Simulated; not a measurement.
# Calculated records

Some values are withheld and marked by numbers in brackets.

**Mg2CuO2F (built on the sites of a database entry of Ba2CuClO2): from the cell to its phonons**

The structure is trigonal, space group R-3m (No. 166). Conventional cell: a = 3.191 Å, b = 3.191 Å, c = 23.833 Å, α = 90.00°, β = 90.00°, γ = 120.00°. Nearest to Mg lie 3 O at 1.94 Å and 3 F at 2.40 Å. Nearest to Cu lie 2 O at 1.83 Å. Nearest to F lie 6 Mg at 2.40 Å. O has 1 Cu at 1.83 Å and 3 Mg at 1.94 Å nearest. Farther neighbours and most contacts between anions are not listed.

* method: DFT PBEsol, scalar-relativistic, plane waves, PAW
* program: unnamed code
* settings of one run: cutoff 420 eV, 9×9×9 k-mesh, fixed occupations
* cost: 1 run, 3.5 min in all on 8 threads of Arm Neoverse V2, shared host (the runs of this entry)
* notes: The structure was built from a prototype and need not be the compound’s stable phase. The starting cell was built on a prototype and not taken from a measurement, so the phase need not exist. These are harmonic frequencies at zero temperature: anharmonic shifts, linewidths and thermal expansion are left out.
* space group (within 0.01 Å): R-3m
* volume per atom: 11.7 Å³
* gap on the k-mesh: 1.35 eV
* highest optical mode at the zone centre (no LO-TO term): 659 cm⁻¹
* top of the zone-centre spectrum with the field: [1]
* lowest optical zone-centre mode: 69.9 cm⁻¹
* mean high-frequency dielectric constant: 3.97
* mean static dielectric constant: 18.6
* largest Born charge (third of the trace): 2.07 e
* imaginary modes at Γ (the only wavevector solved): none

**Question.** What are the withheld values?

[1] top of the zone-centre spectrum with the field (Mg2CuO2F (built on the sites of a database entry of Ba2CuClO2)): 715 cm⁻¹. With the macroscopic field of the longitudinal modes the top of the zone-centre spectrum lies at 715 cm⁻¹, against 659 cm⁻¹ without it.

[Hosts, paths, dates, database ids (printed as entryN), source tags and the programs' standing remarks are cut or masked in the printed files.]
